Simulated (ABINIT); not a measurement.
```xyz
4
Lattice="4.175 0.000 0.000 0.000 4.175 0.000 0.000 0.000 4.175" Properties=species:S:1:pos:R:3 pbc="T T T" subject="BiH3 (Pm-3m): phonons by linear response" method="DFT PBEsol, scalar-relativistic, plane waves, PseudoDojo norm-conserving pseudopotentials" program="ABINIT 10.8.3" settings_of_one_run="cutoff 32 Ha, 6×6×6 k-mesh, nonlocal form spherical harmonics, Gaussian occupations, smearing width 0.01 Ha, tolvrs 1.00e-10, 2×2×2 q-mesh" notes="The structure was built from a prototype and need not be the compound’s stable phase. The program’s warnings: ASR/=0 not allowed with q/=0 => ASR reset to 0 locally 
. The most unstable solved mode lies at q = (0.5, 0, 0), on the zone boundary, so the distortion that it points to doubles the cell. These are harmonic frequencies at zero temperature: anharmonic shifts and linewidths and thermal expansion are left out. Spin-orbit coupling is left out, which can matter for the heavy elements here. In a metal the frequencies hang on the k mesh and the smearing, most of all near Kohn anomalies. The q mesh stands for a supercell only 8.3 Å across, so branches between the solved wavevectors are rough." space_group_after_relaxation="Pm-3m" volume_per_atom="18.2 Å³" highest_optical_zone_centre_mode_no_lo_to_term="448.8 cm⁻¹" lowest_optical_zone_centre_mode="-1490 cm⁻¹" q_mesh="2×2×2" lowest_mode_on_the_q_mesh_acoustic_ones_at_the_zone_centre_apart="-1543 cm⁻¹" imaginary_modes_on_the_q_mesh="yes"
Bi    0.000    0.000    0.000
H     2.087    0.000    0.000
H     0.000    2.087    0.000
H     0.000    0.000    2.087
```

Measured cost of this study's runs, whether or not they are used above (ABINIT, PBEsol, BiH3, 4 atoms), on shared hosts:

| run | k-mesh | cutoff | q-mesh | hardware | runs | wall time |
| --- | --- | --- | --- | --- | --- | --- |
| single point | 4×4×4 | 32 Ha | – | 4 MPI ranks of Arm Neoverse V2 | 1 | 7.7 s |
| relax cell and atoms | 4×4×4 | 32 Ha | – | 4 MPI ranks of Arm Neoverse V2 | 2 | 8.4 to 70 s each |
| relax cell and atoms | 6×6×6 | 40 Ha | – | 4 MPI ranks of Arm Neoverse V2 | 1 | 62 s |
| single point | 6×6×6 | 32 Ha | – | 4 MPI ranks of Arm Neoverse V2 | 1 | 13 s |
| zone-centre linear response | 6×6×6 | 32 Ha | – | 4 MPI ranks of Arm Neoverse V2 | 1 | 75 s |
| zone-centre analysis | 6×6×6 | 32 Ha | – | 1 thread of Arm Neoverse V2 | 1 | 0.52 s |
| phonons by linear response | 6×6×6 | 32 Ha | 2×2×2 | 4 MPI ranks of Arm Neoverse V2 | 1 | 20 min |
| phonon dispersion | 6×6×6 | 32 Ha | 2×2×2 | 1 thread of Arm Neoverse V2 | 1 | 0.54 s |
| phonon density of states | 6×6×6 | 32 Ha | 2×2×2 | 1 thread of Arm Neoverse V2 | 1 | 1.6 s |

Each time is that of one step. Some steps read the files of earlier runs, which need not all be listed here.

[Host names and launcher messages were left out of these logs when they were recorded.]

[Logs are printed without paths, hosts, clocks, repeated set-up lines and the standing remarks that a program may print on its own settings, such as how far it seeks lower states.]

[Hosts, paths, dates, database ids (printed as entryN), source tags and the programs' standing remarks are cut or masked in the printed files.]
